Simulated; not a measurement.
# The valence band of FeC2S2N2 as photoemission sees it

Wanted: projected DOS of FeC2S2N2, weighted into photoemission and X-ray emission spectra, at several levels of theory.

Method: DFT, PBE, plane-wave PAW, default files, scalar-relativistic, in the first sound run; inputs show where later runs differ.

**1. Set-up**

It takes space group C2/m (No. 12, monoclinic). Conventional cell: a = 10.630 Å, b = 3.742 Å, c = 6.168 Å, α = 90.00°, β = 105.04°, γ = 90.00°. Nearest to Fe lie 2 N at 2.06 Å and 4 S at 2.57 Å. S has 1 C at 1.67 Å and 2 Fe at 2.57 Å nearest. Nearest to N lie 1 C at 1.18 Å and 1 Fe at 2.06 Å. C has 1 N at 1.18 Å and 1 S at 1.67 Å nearest. Farther neighbours and most contacts between anions are not listed.

**2. Self-consistent run, DOS and bands**

First the ground state, then the DOS by atom and shell, which the cross sections turn into spectra. The DOS is taken on a denser mesh than the density.

input.yaml

```yaml
crystal:
  lattice:
    - [5.315, -1.871, 0.0]
    - [5.315, 1.871, 0.0]
    - [-1.6003469016, 0.0, 5.9567704165]
  atoms:
    - { symbol: Fe, position: [0.0, 0.0, 0.0], spin: 3.0 }
    - { symbol: S, position: [0.3897, 0.3897, 0.7332] }
    - { symbol: S, position: [0.6103, 0.6103, 0.2668] }
    - { symbol: "N", position: [0.14037, 0.14037, 0.82342] }
    - { symbol: "N", position: [0.85963, 0.85963, 0.17658] }
    - { symbol: C, position: [0.24139, 0.24139, 0.778] }
    - { symbol: C, position: [0.75861, 0.75861, 0.222] }
magnetization:
  spin_polarized: true
kpoints:
  mp_grid: { grid: [8, 8, 4] }
  band_path:
    path:
      - [[0.0, 0.0, 0.0], [-0.283216, 0.283216, 0.0]]
      - [[-0.716784, -0.283216, 0.0], [-0.5, -0.5, 0.0], [0.0, 0.0, 0.0], [-0.5, -0.5, 0.5], [-0.731637, -0.268363, 0.5]]
      - [[-0.268363, 0.268363, 0.5], [0.0, 0.0, 0.5], [0.0, 0.0, 0.0]]
      - [[-0.5, 0.0, 0.5], [0.0, 0.0, 0.0], [-0.5, 0.0, 0.0]]
    npoints: 10
scf:
  occupations: { method: fermi_dirac, width: 0.02 }
  n_extra_bands: 18
hamiltonian:
  xc: pbe
  pseudopotentials: { kind: paw }
output:
  forces: true
  stress: true
  dos:
    projected: true
    de: 0.05
    e_range: [-30, 12]
    nscf_kmesh: { grid: [12, 12, 8] }
  fatbands: true
  write_density: true
  write_potential: true
  elf: true
  volumetric_format: npy
```

Run with:

```
dft run input.yaml --threads 2 --pin off --max-ram 4096MiB --backend cpu --events-out ev --progress --plain --runs-dir out
```

Numbers of over 12 decimals in the logs are rounded to 6 here.

The log of the run:

```text
scf.n_extra_bands = 18 over 23 filled bands (N_el = 46.0): the run solves 41 bands
Engine: dft, aarch64-unknown-linux-gnu
Pseudopotentials: kind: paw
Pseudopotential: Fe, paw, valence charge 16, recommended cutoff 420 eV (normal), Fe.paw
Pseudopotential: S, paw, valence charge 6, recommended cutoff 420 eV (normal), S.paw
Pseudopotential: N, paw, valence charge 5, recommended cutoff 420 eV (normal), N.paw
Pseudopotential: C, paw, valence charge 4, recommended cutoff 420 eV (normal), C.paw
Functional definition: PBE
  parameter kappa = 0.804
  parameter beta = 0.066725
  exchange = pbe_x(kappa = kappa, mu = beta*pi^2/3)
  correlation = pbe_c(beta = beta)
Crystal: 7 atoms, lattice volume = 118.473 Å³
Basis set: ecut = 420 eV, 2311 PW (Γ), exchange–correlation on 80×80×90 points (8 copies of the dense FFT grid, shifted against one another)
Bands: 41, of which v1, the nominal top of the filled ones, is band 23 counted from 1 (22 counted from 0)
Symmetry: 4 space group operations
Space group: C2/m (ITA 12), of the structure as read, at distance tolerance 4.9e-5 Å
Magnetic group: BNS 12.58 (UNI 65), of the structure as read, at distance tolerance 4.9e-5 Å
k-points: 78 of 256
Non-local potential: Fe, projectors of the file, l = 0: 3, l = 1: 2, l = 2: 3, l = 3: 1
Non-local potential: S, projectors of the file, l = 0: 2, l = 1: 2, l = 2: 2
Non-local potential: N, projectors of the file, l = 0: 2, l = 1: 2, l = 2: 1
Non-local potential: C, projectors of the file, l = 0: 2, l = 1: 2, l = 2: 1
PAW form: soft (Blöchl's): semilocal exchange-correlation on the pseudo side does not see the compensation charge
PAW one-centre angular grid: Fe, 590 points (default); XC on 64 Gauss nodes
PAW one-centre angular grid: S, 110 points (default); XC on 64 Gauss nodes
PAW one-centre angular grid: N, 110 points (default); XC on 64 Gauss nodes
PAW one-centre angular grid: C, 110 points (default); XC on 64 Gauss nodes
Initial density: superposition of atomic densities (chi_scale 0.1, normalization cell, long waves kept (reshape's long-wave potential 0.19 eV rms))
Starting moments: Σ|m| = 3 μB on 1 of 7 sites
Initial wavefunctions: pseudopotential atomic-orbital guess
Functional: x = pbe(κ = 0.804, μ = 0.219515), c = pbe(β = 0.066725)
SCF iter   1: F=—  HF=-7554.458165 eV  |F-HF|=—  |Δ(HF+E_count)|=         —  Δρ=7.13e-2 (↑6.26e-2 ↓7.13e-2)  dr2=2.46e1  dr2_m=1.22e-1  M=2.633 μB ∫|m|=2.660 μB  β_m=0.30  ethr=3.10e-3  ⟨swp⟩=6.0  Hψ=30383  notcnv=0  defer=245
Mixer restart at iter 1: flushing history
preconditioner: auto → Kerker (q_TF=auto, 2.330 Å⁻¹)  [metal: Δε(μ)=0.002 eV  Ē_g=13.904 eV  σ=0.020 eV  W_gap=0.02  n_scr=24 (ndim 8)  ℏωp=21.0 eV  f_vac=0.036  D(μ)=11.07/eV (n_scr^D=136)]
spin=Collinear: Kerker preconditioning applied to the charge; magnetization (m = ρ↑ − ρ↓) channel mixes plain (no charge-response kernel on spin).
SCF iter   2: F=—  HF=-7554.075467 eV  |F-HF|=—  |Δ(HF+E_count)|=   3.83e-1  Δρ=4.16e-2 (↑4.16e-2 ↓3.33e-2)  dr2=4.50e0  dr2_m=6.93e-1  M=3.879 μB ∫|m|=3.885 μB  β_m=0.35  ethr=3.10e-3  ⟨swp⟩=3.2  Hψ=13641  notcnv=0  defer=1497
SCF iter   3: F=—  HF=-7553.384137 eV  |F-HF|=—  |Δ(HF+E_count)|=   6.91e-1  Δρ=2.62e-2 (↑2.62e-2 ↓2.30e-2)  dr2=2.04e0  dr2_m=3.22e-1  M=3.998 μB ∫|m|=4.009 μB  β_m=0.57  ethr=3.10e-3  ⟨swp⟩=2.1  Hψ=8899  notcnv=0  defer=1483
SCF iter   4: F=—  HF=-7552.774050 eV  |F-HF|=—  |Δ(HF+E_count)|=   6.10e-1  Δρ=7.33e-3 (↑6.26e-3 ↓7.33e-3)  dr2=2.82e-1  dr2_m=2.27e-3  M=4.000 μB ∫|m|=4.043 μB  β_m=0.60  ethr=3.10e-3  ⟨swp⟩=2.1  Hψ=10789  notcnv=0  defer=1479
SCF iter   5: F=—  HF=-7552.780539 eV  |F-HF|=—  |Δ(HF+E_count)|=         —  Δρ=4.45e-3 (↑2.84e-3 ↓4.45e-3)  dr2=9.27e-2  dr2_m=2.21e-3  M=4.000 μB ∫|m|=4.048 μB  β_m=0.60  ethr=6.14e-4  ⟨swp⟩=2.6  Hψ=9564  notcnv=0  defer=1478
Mixer restart at iter 5: flushing history
SCF iter   6: F=—  HF=-7552.794601 eV  |F-HF|=—  |Δ(HF+E_count)|=   1.41e-2  Δρ=2.75e-3 (↑1.79e-3 ↓2.75e-3)  dr2=4.58e-2  dr2_m=1.57e-3  M=4.000 μB ∫|m|=4.049 μB  β_m=0.80  ethr=2.02e-4  ⟨swp⟩=2.0  Hψ=7685  notcnv=0  defer=1479
SCF iter   7: F=—  HF=-7552.807334 eV  |F-HF|=—  |Δ(HF+E_count)|=   1.27e-2  Δρ=1.99e-3 (↑1.94e-3 ↓1.99e-3)  dr2=2.01e-2  dr2_m=1.30e-4  M=4.000 μB ∫|m|=4.052 μB  β_m=0.70  ethr=9.95e-5  ⟨swp⟩=2.0  Hψ=9887  notcnv=0  defer=1479
SCF iter   8: F=—  HF=-7552.806336 eV  |F-HF|=—  |Δ(HF+E_count)|=   9.98e-4  Δρ=9.00e-4 (↑5.77e-4 ↓9.00e-4)  dr2=3.54e-3  dr2_m=8.90e-5  M=4.000 μB ∫|m|=4.052 μB  β_m=0.85  ethr=4.37e-5  ⟨swp⟩=2.7  Hψ=10997  notcnv=0  defer=1479
SCF iter   9: F=—  HF=-7552.807777 eV  |F-HF|=—  |Δ(HF+E_count)|=   1.44e-3  Δρ=7.47e-4 (↑6.97e-4 ↓7.47e-4)  dr2=1.85e-3  dr2_m=5.12e-5  M=4.000 μB ∫|m|=4.053 μB  β_m=0.75  ethr=7.71e-6  ⟨swp⟩=2.6  Hψ=11190  notcnv=0  defer=1483
SCF iter  10: F=—  HF=-7552.807735 eV  |F-HF|=—  |Δ(HF+E_count)|=   4.12e-5  Δρ=4.10e-4 (↑1.84e-4 ↓4.10e-4)  dr2=3.62e-4  dr2_m=3.09e-5  M=4.000 μB ∫|m|=4.053 μB  β_m=0.76  ethr=4.02e-6  ⟨swp⟩=2.0  Hψ=11720  notcnv=0  defer=1483
SCF iter  11: F=—  HF=-7552.807829 eV  |F-HF|=—  |Δ(HF+E_count)|=   9.37e-5  Δρ=2.65e-4 (↑8.64e-5 ↓2.65e-4)  dr2=7.74e-5  dr2_m=1.71e-5  M=4.000 μB ∫|m|=4.054 μB  β_m=0.88  ethr=7.87e-7  ⟨swp⟩=2.6  Hψ=9219  notcnv=0  defer=1483
SCF iter  12: F=—  HF=-7552.807912 eV  |F-HF|=—  |Δ(HF+E_count)|=   8.33e-5  Δρ=1.71e-4 (↑5.44e-5 ↓1.71e-4)  dr2=1.66e-5  dr2_m=7.55e-6  M=4.000 μB ∫|m|=4.054 μB  β_m=0.94  ethr=1.68e-7  ⟨swp⟩=2.0  Hψ=9989  notcnv=0  defer=1483
SCF iter  13: F=—  HF=-7552.807954 eV  |F-HF|=—  |Δ(HF+E_count)|=   4.18e-5  Δρ=8.20e-5 (↑2.78e-5 ↓8.20e-5)  dr2=9.57e-6  dr2_m=1.26e-6  M=4.000 μB ∫|m|=4.054 μB  β_m=0.97  ethr=3.60e-8  ⟨swp⟩=2.0  Hψ=10025  notcnv=0  defer=1483
SCF iter  14: F=—  HF=-7552.807960 eV  |F-HF|=—  |Δ(HF+E_count)|=   5.87e-6  Δρ=2.46e-5 (↑1.12e-5 ↓2.46e-5)  dr2=1.63e-6  dr2_m=1.38e-7  M=4.000 μB ∫|m|=4.055 μB  β_m=0.99  ethr=2.08e-8  ⟨swp⟩=2.0  Hψ=9994  notcnv=0  defer=1483
SCF iter  15: F=—  HF=-7552.807961 eV  |F-HF|=—  |Δ(HF+E_count)|=   1.07e-6  Δρ=1.22e-5 (↑3.85e-6 ↓1.22e-5)  dr2=3.35e-7  dr2_m=3.59e-8  M=4.000 μB ∫|m|=4.055 μB  β_m=0.99  ethr=3.53e-9  ⟨swp⟩=2.3  Hψ=9922  notcnv=0  defer=1483
SCF iter  16: F=—  HF=-7552.807961 eV  |F-HF|=—  |Δ(HF+E_count)|=   2.25e-7  Δρ=4.53e-6 (↑2.77e-6 ↓4.53e-6)  dr2=8.19e-8  dr2_m=4.15e-9  M=4.000 μB ∫|m|=4.055 μB  β_m=1.00  ethr=7.29e-10  ⟨swp⟩=2.0  Hψ=9992  notcnv=0  defer=1483
SCF iter  17: F=-7552.807961 eV  HF=-7552.807961 eV  |F-HF|=1.06e-8  |Δ(HF+E_count)|=   8.53e-9  Δρ=2.65e-6 (↑2.65e-6 ↓1.59e-6)  dr2=1.73e-8  dr2_m=8.61e-10  M=4.000 μB ∫|m|=4.055 μB  ethr=1.78e-10  ⟨swp⟩=14.1  Hψ=49122  notcnv=0
SCF 1 converged in 17 iterations: F = -7552.807961 eV  dr2 = 1.73e-8
  greatest PAW one-centre occupation: 1.004 electrons in one spin orbital (limit 2), on the Fe atom at site 0 (counted from 0), in its partial waves of l = 1
NSCF: frozen V_eff on 94 k-points
NSCF: frozen V_eff on 320 k-points
SCF converged after 17 iterations
Magnetization: 4.0000 μB (25.0000 up, 21.0000 down)
Absolute magnetization: 4.0552 μB (∫|ρ↑−ρ↓|, with the PAW one-centre terms)
Spin contamination: 0.0352 ħ² per cell (⟨S²⟩ above its minimum at these occupations)
Per-site moments (μB) at R_I (Å): [(3.210500, 0.850993), (0.053279, 0.688749), (0.053279, 0.688749), (0.034919, 0.485934), (0.034919, 0.485934), (0.00175482, 0.485934), (0.00175482, 0.485934)]
Free energy (F): -7552.807961 eV
Harris-Foulkes:  -7552.807961 eV  (|F-HF|=1.06e-8)
Internal energy: -7552.804610 eV  (E = F + TS)
E sigma→0 (E₀):  -7552.806286 eV
Entropy (-TS):   -0.003352 eV (-0.479 meV/atom)
Fermi energy:    4.573310 eV
--- Per-component energies (eV) ---
  E_band       = -551.986632
  E_kinetic    = 983.634893
  E_local      = -5261.551536  (includes V_loc(G=0)·N_el)
  E_nonlocal   = 436.117069
  E_hartree    = 2119.734394
  E_xc         = -517.454644
  E_vxc        = -583.317181  (∫ρ·V_xc dr)
  E_paw        = -3024.434041  (= ΣΔE_a)
  E_vpaw       = -366.348021  (= ΣTr[D̂ρ^β])
  E_aug_tail   = 0.001045  (compensation charges beyond the density's cutoff)
  E_ewald      = -2288.851790
  E_smearing   = -0.003352  (= −TS)
  E_closure    = 0.000000  (closes the sum)
  Σ components = -7552.807961   (vs F -7552.807961, Δ=0.00e0)
--- Forces (eV/Å), atoms counted from 1 ---
  atom   1  Fe    -0.00000000     0.00000000    -0.00000000
  atom   2  S     -0.69650155     0.00000000     0.00249667
  atom   3  S      0.69650155     0.00000000    -0.00249667
  atom   4  N     -0.13816340     0.00000000     0.11565337
  atom   5  N      0.13816340     0.00000000    -0.11565337
  atom   6  C      0.36566255     0.00000000     0.16180884
  atom   7  C     -0.36566255     0.00000000    -0.16180884
  max |Σ_I F_I| component: 2.78e-17 eV/Å
--- Stress (GPa, compression-positive) ---
       -4.145689      -0.000000       1.982523
       -0.000000       0.484522      -0.000000
        1.982533      -0.000000       0.726761
  P = ⅓ Tr σ = -0.9781 GPa (-9.781 kbar)
--- Band table (eV; the first three rows and the last of 156) ---
  k-point 0 ↑: bands = [... 19 lower, 1.8662, 2.0672, 2.1456, 2.2840, 3.9741, 4.0320, 7.1667, 7.5217, ... 14 higher]
  k-point 1 ↑: bands = [... 19 lower, 1.7682, 2.0754, 2.1635, 2.2700, 4.0292, 4.0430, 7.4498, 7.6088, ... 14 higher]
  k-point 2 ↑: bands = [... 19 lower, 1.7040, 2.0962, 2.1693, 2.2786, 4.0535, 4.0576, 7.7472, 7.9248, ... 14 higher]
  k-point 77 ↓: bands = [... 19 lower, 3.2474, 4.3046, 4.3491, 5.0026, 6.0013, 6.2595, 8.1699, 8.2576, ... 14 higher]
```

The job ended after 92 s (2 threads of Arm Neoverse V2, shared host; peak memory 1.4 GiB).

Numbers from this step:

```
free energy                                    : -7552.8080 eV
energy at zero smearing                        : -7552.8063 eV
smearing term TS                               : 0.003352 eV
Fermi energy                                   : 4.573 eV
magnetization                                  : 4.000 μB
absolute magnetization                         : 4.055 μB
site moments                                   : 3.211, 0.05328, 0.05328, 0.03492, 0.03492, 0.001755, 0.001755 μB
symmetry operations                            : 4
pressure                                       : -0.9781 GPa
zero of energy                                 : Fermi level
share of occupied states in no projected shell : 0.009 of the occupied states in the window
DOS at the Fermi level                         : 2.291 states/eV/cell
```

The electronic bands at the labelled points (eV, zero at the Fermi level; # counts the bands kept):

| point | up #14 | up #15 | up #16 | up #17 | down #13 | down #14 | down #15 | down #16 |
| --- | --- | --- | --- | --- | --- | --- | --- | --- |
| Γ | -2.43 | -2.29 | -0.60 | -0.54 | -0.15 | 0.17 | 0.40 | 1.35 |
| halfway | -2.27 | -2.03 | -0.86 | -0.62 | 0.09 | 0.29 | 0.38 | 1.32 |
| C | -2.50 | -2.28 | -0.93 | -0.88 | -0.18 | 0.18 | 0.57 | 1.31 |
| jump to C2 | -2.50 | -2.28 | -0.93 | -0.88 | -0.18 | 0.18 | 0.57 | 1.31 |
| halfway | -2.04 | -1.72 | -1.16 | -0.94 | -0.25 | 0.01 | 0.50 | 1.11 |
| Y2 | -1.78 | -1.50 | -1.08 | -0.48 | -0.28 | -0.21 | 0.29 | 1.50 |
| halfway | -1.85 | -1.70 | -0.82 | -0.60 | -0.19 | 0.14 | 0.46 | 1.28 |
| Γ | -2.43 | -2.29 | -0.60 | -0.54 | -0.15 | 0.17 | 0.40 | 1.35 |
| halfway | -2.00 | -1.73 | -0.87 | -0.62 | -0.18 | 0.13 | 0.44 | 1.25 |
| M2 | -1.91 | -1.50 | -1.17 | -0.54 | -0.27 | -0.22 | 0.43 | 1.43 |
| halfway | -1.91 | -1.82 | -1.00 | -0.84 | -0.25 | 0.02 | 0.62 | 1.30 |
| D | -2.32 | -2.29 | -0.89 | -0.86 | -0.22 | 0.22 | 0.57 | 1.37 |
| jump to D2 | -2.32 | -2.29 | -0.89 | -0.86 | -0.22 | 0.22 | 0.57 | 1.37 |
| halfway | -2.35 | -2.19 | -1.06 | -0.64 | 0.04 | 0.33 | 0.35 | 1.07 |
| A | -2.40 | -2.29 | -0.52 | -0.52 | -0.15 | 0.17 | 0.45 | 1.42 |
| halfway | -2.41 | -2.30 | -0.54 | -0.53 | -0.15 | 0.17 | 0.43 | 1.39 |
| Γ | -2.43 | -2.29 | -0.60 | -0.54 | -0.15 | 0.17 | 0.40 | 1.35 |
| jump to L2 | -2.50 | -2.34 | -0.98 | -0.74 | -0.36 | 0.25 | 0.55 | 1.46 |
| halfway | -2.47 | -1.88 | -0.97 | -0.60 | 0.00 | 0.30 | 0.39 | 1.23 |
| Γ | -2.43 | -2.29 | -0.60 | -0.54 | -0.15 | 0.17 | 0.40 | 1.35 |
| halfway | -2.45 | -1.85 | -0.94 | -0.61 | 0.04 | 0.30 | 0.37 | 1.28 |
| V2 | -2.58 | -2.43 | -1.07 | -0.62 | -0.25 | 0.27 | 0.54 | 1.42 |

Of the projections kept (Fe s, Fe d, S s, S p, N s, N p, C s, C p, not projected), the largest for each band there; the rest of the weight can lie on other orbitals:

| point | up #14 | up #15 | up #16 | up #17 | down #13 | down #14 | down #15 | down #16 |
| --- | --- | --- | --- | --- | --- | --- | --- | --- |
| Γ | S p 0.75 | S p 0.77 | Fe d 0.45 | S p 0.55 | Fe d 0.91 | Fe d 0.94 | Fe d 0.88 | Fe d 0.65 |
| C | Fe d 0.38 | Fe d 0.66 | Fe d 0.44 | S p 0.55 | Fe d 0.82 | Fe d 0.87 | Fe d 0.91 | Fe d 0.72 |
| C2 | Fe d 0.38 | Fe d 0.66 | Fe d 0.44 | S p 0.55 | Fe d 0.82 | Fe d 0.87 | Fe d 0.91 | Fe d 0.72 |
| Y2 | S p 0.71 | S p 0.75 | Fe d 0.52 | S p 0.59 | Fe d 0.90 | Fe d 0.87 | Fe d 0.84 | Fe d 0.66 |
| Γ | S p 0.75 | S p 0.77 | Fe d 0.45 | S p 0.55 | Fe d 0.91 | Fe d 0.94 | Fe d 0.88 | Fe d 0.65 |
| M2 | S p 0.85 | S p 0.78 | Fe d 0.49 | S p 0.56 | Fe d 0.91 | Fe d 0.87 | Fe d 0.82 | Fe d 0.66 |

The DOS has structure finer than the step of the table below, so its rows give means over 1 eV, whole bins alone (the curve runs from -20.3 to 11.0 eV). Peaks (eV: height): total -18.4: 12.2, -14.8: 11.9, -2.6: 7.46, 3.8: 6.88; S 3p -3.2: 2.14, -2.6: 2.45, -2.2: 3.10, -0.7: 1.84; Fe 3d -3.0: 3.42, -2.6: 3.51, 0.2: 3.57, 0.5: 3.99; N 2p -5.8: 2.38, -4.5: 1.77, 3.5: 1.77, 3.8: 1.87; C 2p -14.8: 3.50, -4.5: 2.21, 3.5: 2.44, 3.8: 2.54.

* holds the states left over by the projection beside any projected weight of its own. Table of DOS by E, zero at the Fermi level; means over each step; 7 of 10 lines; values in states/eV/cell:

| E (eV) | total | S 3p | Fe 3d | N 2p | C 2p | S 3s | N 2s |
| --- | --- | --- | --- | --- | --- | --- | --- |
| -19 | 1.95 | 0.0366 | 0.00492 | 0.183 | 0.208 | 0.0584 | 0.840 |
| -18 | 2.05 | 0.0309 | 0.00580 | 0.193 | 0.229 | 0.0567 | 0.906 |
| -17 | 0 | 0 | 0 | 0 | 0 | 0 | 0 |
| -16 | 0 | 0 | 0 | 0 | 0 | 0 | 0 |
| -15 | 3.94 | 0.124 | 0.0207 | 0.0113 | 1.15 | 2.14 | 0.127 |
| -14 | 0.0620 | 0.00211 | 6.5e-4 | 4.8e-5 | 0.0182 | 0.0339 | 0.00197 |
| -13 | 0 | 0 | 0 | 0 | 0 | 0 | 0 |
| -12 | 0 | 0 | 0 | 0 | 0 | 0 | 0 |
| -11 | 0 | 0 | 0 | 0 | 0 | 0 | 0 |
| -10 | 0 | 0 | 0 | 0 | 0 | 0 | 0 |
| -9 | 0.444 | 0.104 | 0.0128 | 0.110 | 0.0171 | 0.0369 | 0.0403 |
| -8 | 3.34 | 0.845 | 0.153 | 0.747 | 0.148 | 0.554 | 0.355 |
| -7 | 1.97 | 0.554 | 0.147 | 0.505 | 0.262 | 0.241 | 0.0971 |
| -6 | 5.00 | 0.916 | 0.240 | 1.89 | 1.33 | 0.148 | 0.331 |
| -5 | 4.30 | 0.950 | 0.273 | 1.30 | 1.59 | 0.0592 | 0.0571 |
| -4 | 3.31 | 0.629 | 1.14 | 0.872 | 0.570 | 0.0395 | 0.00398 |
| -3 | 5.07 | 1.66 | 2.09 | 0.903 | 0.213 | 0.0655 | 0.0145 |
| -2 | 3.52 | 1.89 | 0.779 | 0.704 | 0.0764 | 0.0154 | 0.00707 |
| -1 | 2.00 | 0.826 | 0.706 | 0.328 | 0.0199 | 0.0129 | 0.0792 |
| 0 | 2.58 | 0.104 | 2.22 | 0.0294 | 0.147 | 0.0100 | 0.00354 |
| 1 | 1.44 | 0.175 | 1.09 | 0.0833 | 0.0457 | 0.0125 | 0.00151 |
| 2 | 1.02 | 0.0897 | 0.683 | 0.0955 | 0.0463 | 0.0104 | 0.0366 |
| 3 | 3.31 | 0.334 | 0.0828 | 0.916 | 1.24 | 0.0311 | 0.0362 |
| 4 | 4.81 | 0.665 | 0.215 | 1.27 | 1.73 | 0.0438 | 0.0432 |
| 5 | 3.86 | 1.18 | 0.0310 | 0.339 | 0.526 | 0.162 | 0.0294 |
| 6 | 2.05 | 0.209 | 0.0191 | 0.108 | 0.119 | 0.0299 | 0.0525 |
| 7 | 2.21 | 0.124 | 0.0208 | 0.0730 | 0.0895 | 0.0229 | 0.0574 |
| 8 | 2.95 | 0.0711 | 0.0106 | 0.0345 | 0.0868 | 0.0263 | 0.0363 |
| 9 | 3.19 | 0.0658 | 0.00752 | 0.0456 | 0.118 | 0.0213 | 0.0296 |
| 10 | 3.49 | 0.0545 | 0.00572 | 0.0544 | 0.126 | 0.0167 | 0.0281 |

Simulated valence spectra by photon energy, shown to 13 eV, since a deeper line would dwarf them at some energies; the 100 % can be that line's tail at the edge; this run's widths, added to any smearing of the DOS itself: Gaussian 0.1 eV, Lorentzian 0.05 eV plus 0.08 an eV of depth. The intensity by binding energy, zero at the Fermi level; values in % of the maximum within 13 eV:

| binding energy (eV) | 60 eV | 1486.7 eV | 5414.7 eV |
| --- | --- | --- | --- |
| -1.0 | 1.58 | 1.82 | 1.08 |
| -0.5 | 2.54 | 2.75 | 1.39 |
| 0.0 | 39.9 | 35.2 | 8.05 |
| 0.5 | 29.9 | 32.7 | 11.0 |
| 1.0 | 52.6 | 58.7 | 20.9 |
| 1.5 | 18.5 | 22.0 | 7.93 |
| 2.0 | 59.0 | 66.4 | 21.7 |
| 2.5 | 94.2 | 95.1 | 30.1 |
| 3.0 | 98.9 | 96.1 | 35.8 |
| 3.5 | 78.1 | 71.7 | 27.8 |
| 4.0 | 72.7 | 56.0 | 21.5 |
| 4.5 | 68.0 | 38.1 | 19.5 |
| 5.0 | 65.9 | 42.6 | 23.9 |
| 5.5 | 76.4 | 56.5 | 38.7 |
| 6.0 | 76.4 | 63.6 | 47.5 |
| 6.5 | 53.8 | 62.9 | 55.6 |
| 7.0 | 34.5 | 58.6 | 57.5 |
| 7.5 | 33.3 | 73.7 | 75.8 |
| 8.0 | 40.8 | 93.0 | 96.5 |
| 8.5 | 24.4 | 52.5 | 54.9 |
| 9.0 | 11.1 | 23.2 | 24.3 |
| 9.5 | 5.43 | 11.5 | 12.1 |
| 10.0 | 3.58 | 7.98 | 8.58 |
| 10.5 | 2.80 | 6.79 | 7.53 |
| 11.0 | 2.46 | 6.64 | 7.62 |
| 11.5 | 2.37 | 7.24 | 8.60 |
| 12.0 | 2.51 | 8.68 | 10.6 |
| 12.5 | 2.93 | 11.4 | 14.4 |

Maxima picked by a test of local sharpness, so broad peaks and shoulders can be missing; peaks within 0.45 eV of a curve's cut are left out. Valence peaks, by row:

| photon energy (eV) | binding energy (eV) | height (% of the maximum within 13 eV) | main shell | its share (%) |
| --- | --- | --- | --- | --- |
| 60 | 18.5 | 30.99 | N 2s | 47.13 |
| 60 | 14.8 | 24.41 | S 3s | 41.95 |
| 60 | 7.9 | 41.86 | N 2p | 37.69 |
| 60 | 5.75 | 82.6 | N 2p | 51.31 |
| 60 | 4.65 | 70.6 | N 2p | 45.17 |
| 60 | 3.85 | 83.85 | Fe 3d | 58.18 |
| 60 | 3.05 | 100 | Fe 3d | 62.09 |
| 60 | 2.6 | 99.79 | Fe 3d | 63.32 |
| 60 | 0.95 | 55.46 | Fe 3d | 58.15 |
| 60 | 0.7 | 64.36 | Fe 3d | 60.37 |
| 60 | 0.2 | 89.16 | Fe 3d | 92.22 |
| 1487 | 18.5 | 70.68 | N 2s | 63.08 |
| 1487 | 14.75 | 129.9 | S 3s | 88.86 |
| 1487 | 7.85 | 96.45 | S 3s | 49.41 |
| 1487 | 6.7 | 64.34 | S 3s | 43.41 |
| 1487 | 5.85 | 64.59 | S 3p | 27.86 |
| 1487 | 3.75 | 70 | Fe 3d | 59 |
| 1487 | 3.05 | 96.98 | Fe 3d | 53.89 |
| 1487 | 2.6 | 100 | Fe 3d | 53.19 |
| 1487 | 0.95 | 62.04 | Fe 3d | 43.75 |
| 1487 | 0.7 | 72.29 | Fe 3d | 45.24 |
| 1487 | 0.2 | 77.97 | Fe 3d | 88.78 |
| 5415 | 18.5 | 58.69 | N 2s | 58.24 |
| 5415 | 14.75 | 174.8 | S 3s | 93.67 |
| 5415 | 7.85 | 100 | S 3s | 67.59 |
| 5415 | 6.75 | 60.11 | S 3s | 66.93 |
| 5415 | 3.05 | 36.47 | S 3s | 32.87 |
| 5415 | 2.6 | 32.18 | S 3p | 36.72 |
| 5415 | 0.95 | 22.04 | S 3p | 34.69 |
| 5415 | 0.7 | 24.41 | S 3p | 35.75 |
| 5415 | 0.2 | 17.79 | Fe 3d | 57.76 |

(Continued in part 2 of 5.)

[Logs are printed without paths, hosts, clocks, repeated set-up lines and the standing remarks that a program may print on its own settings, such as how far it seeks lower states.]

[Hosts, paths, dates, database ids (printed as entryN), source tags and the programs' standing remarks are cut or masked in the printed files.]

[Maps of the electrostatic potential energy from the program leave out the sawtooth potential of an applied field or a dipole correction, so their vacuum need not be flat; work functions include it.]

[Peak lists hold at most the 14 tallest peaks of each spectrum; further lines can be left out.]
